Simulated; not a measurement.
# Cooling TeO2 (96 atoms) from the melt by DFT dynamics, part 5 of 5

What local order forms when TeO2 (96 atoms) is quenched by DFT dynamics?

Kohn-Sham DFT, r2SCAN+D3(BJ), PAW (set soft_2), plane waves.

The cell: 64 O and 32 Te. Only the Γ point is sampled, in a cell whose shortest periodic width is 11 Å. Spin–orbit coupling is left out.

So far, density (g/cm³): step 5 (distances and neighbours late in the run) 5.65; step 8 (structure statistics late in the run) 5.65; step 10 (local order after relaxation) 5.50.

## Step 12: Functional HSE06+D3(BJ) (420 eV) (continued)

Level of this step: Kohn-Sham DFT, HSE06+D3(BJ), PAW (set soft_2), plane waves.

Length of the force by element and coordination:

```
element  coordination  atoms  mean length of the force (eV/Å)  spread  least   most
      O           all     64                            0.293  0.0853  0.126  0.612
      O             1      7                            0.372  0.0506  0.307  0.453
      O             2     53                            0.289  0.0821  0.126  0.612
      O             3      4                            0.198  0.0497  0.142  0.268
     Te           all     32                            0.491   0.133  0.072  0.749
     Te             3     10                            0.504   0.179  0.103  0.749
     Te             4     18                            0.509  0.0577  0.420  0.650
     Te             5      3                            0.337   0.188  0.072  0.488
     Te             6      1                            0.516       0  0.516  0.516
```

Intrinsic-atomic-orbital charges by element and coordination:

```
element  coordination  atoms  mean charge (e)  spread  least    most
      O           all     64           -0.972  0.0841  -1.05  -0.530
      O             1      7            -1.01  0.0176  -1.04  -0.994
      O             2     53           -0.966  0.0904  -1.05  -0.530
      O             3      4           -0.977  0.0278  -1.01  -0.936
     Te           all     32             1.94   0.266   1.04    2.71
     Te             3     10             1.76   0.357   1.04    1.98
     Te             4     18             1.99  0.0359   1.91    2.06
     Te             5      3             2.24   0.337   1.96    2.71
     Te             6      1             1.99       0   1.99    1.99
```

Density of states as counts of states in windows of 1 eV (from the Fermi level), total and some projections:

```
from (eV)  to (eV)  total   O p  Te p
      -10       -9   22.3  14.2   6.8
       -9       -8   44.4  28.6  12.6
       -8       -7   42.5  29.0   9.9
       -7       -6   43.2  32.4   7.4
       -6       -5   62.9  54.0   5.3
       -5       -4   88.0  80.1   3.8
       -4       -3   55.8  45.6   4.7
       -3       -2   21.0  14.6   2.9
       -2       -1    4.0   1.0   2.8
       -1        1    0.0   0.0   0.0
        1        2   17.4   3.6  10.4
        2        3   35.1   6.7  22.0
        3        4   36.1   8.4  21.5
        4        5   35.8   9.4  20.2
```

Between -26 and -10 eV lie 192 more states.

The stored curve holds about 576 of the 896 electrons; the rest, give or take the few that broadening carries across the Fermi level, lie in deeper levels below its range.

Not all projections were asked for or kept, so they needn't add up to the total.

The levels nearest the highest filled one (over half full), pooled over k-points and spins:

```
level less the highest filled one (eV)  occupation
                                 -1.37           2
                                 -1.35           2
                                 -1.21           2
                                 -1.12           2
                                -0.237           2
                                     0           2
                                  2.48           0
                                  2.57           0
                                  2.69           0
                                  2.87           0
                                  2.94           0
                                  3.08           0
```

## Step 13: Summary of results

- mean temperature, second half (liquid at 1350 K): 1311 K
- temperature swing, second half (liquid at 1350 K): 93.64 K
- mean pressure, second half (liquid at 1350 K): 3.802 GPa
- slope of the conserved energy against time, by least squares (liquid at 1350 K): -1.044 meV/atom/ps
- mean temperature, second half (held at 300 K): 294.6 K
- temperature swing, second half (held at 300 K): 23.69 K
- slope of the conserved energy against time, by least squares (held at 300 K): -0.032 meV/atom/ps
- energy change in the relaxation (cell and atoms relaxed): -43.17 meV/atom
- r.m.s. displacement (cell and atoms relaxed): 0.261 Å
- largest displacement (cell and atoms relaxed): 0.585 Å
- free energy per atom: -2709.9292 eV/atom
- density: 5.503 g/cm³
- pressure: -0.008512 GPa
- r.m.s. force component: 0.00888 eV/Å
- gap (highest filled to lowest empty level): 1.831 eV
- wall time of the 8 DFT runs: 28 min

Melting at 1800 K: by the end of the lags followed (0.28 ps), the least mobile element has a mean square displacement of 0.79 Å², too little over such short lags to show that the memory of the start is lost. Liquid at 1350 K: by the end of the lags followed (0.31 ps), the least mobile element has a mean square displacement of 0.61 Å², too little over such short lags to show that the memory of the start is lost. Liquid at 1350 K: counting bonds as in the table, 88 % of O atoms have 2 and 38 % of Te atoms have 4 bonded neighbours. Quench from 1350 to 300 K: the potential energy falls by 158 meV/atom from the first block (1378 K) to the last (352 K); harmonic vibrations alone would give 133 meV/atom, and the rest comes from structural change and anharmonicity. Held at 300 K: counting bonds as in the table, 83 % of O atoms have 2 and 53 % of Te atoms have 4 bonded neighbours. Cell and atoms relaxed: the relaxation changed the energy by -43.2 meV/atom, and atoms moved by 0.26 Å r.m.s., 0.58 Å at most.

Cell and atoms relaxed: counting bonds as in the table, 83 % of O atoms have 2 and 56 % of Te atoms have 4 bonded neighbours. The highest filled and lowest empty levels differ by 1.83 eV (at Γ alone); a semilocal functional tends to put such gaps too low. In a disordered cell it changes from sample to sample, and tail or defect levels can set it. HSE06 at the same geometry puts the gap at 2.48 eV, a change of +0.65 eV.

What to keep in mind: The cell was cooled in DFT dynamics at 520 K/ps, far faster than any laboratory quench, so it likely holds more defects and strain than a real glass. At the set density the liquid holds a mean pressure of 3.8 GPa, so this isn't the functional's own density for the liquid at that temperature.

Calculation beside experiment:

```
                   quantity   measured   this cell  difference      method of the measurement
      number density, glass  0.064 Å⁻³  0.0623 Å⁻³      -2.7 %  literature density, RMC input
number of O about Te, glass       4.22        3.84      -8.9 %                    HEXRD, T(r)
```

The cell differs from the measured neighbour counts by up to 8.9 % and density by up to 2.7 %. The structures come from short DFT dynamics in a small cell, at a density set beforehand until any relaxation of the cell. Our coordination numbers hang on a cutoff, and experiments count neighbours in their own ways.

What the underlying runs cost (TeO2, 96 atoms, k-mesh 1×1×1), all on 1 × NVIDIA GB200 with 32 threads of Arm Neoverse V2, shared host:

| run | level | cutoff | wall time |
| --- | --- | --- | --- |
| cell relaxation | r2SCAN+D3(BJ) | 500 eV | 18 s |
| SCF and DOS | r2SCAN+D3(BJ) | 500 eV | 3.4 s |
| SCF and DOS | HSE06+D3(BJ) | 420 eV | 17 s |

[Logs are printed without paths, hosts, clocks, repeated set-up lines and the standing remarks that a program may print on its own settings, such as how far it seeks lower states.]

[Hosts, paths, dates, database ids (printed as entryN), source tags and the programs' standing remarks are cut or masked in the printed files.]
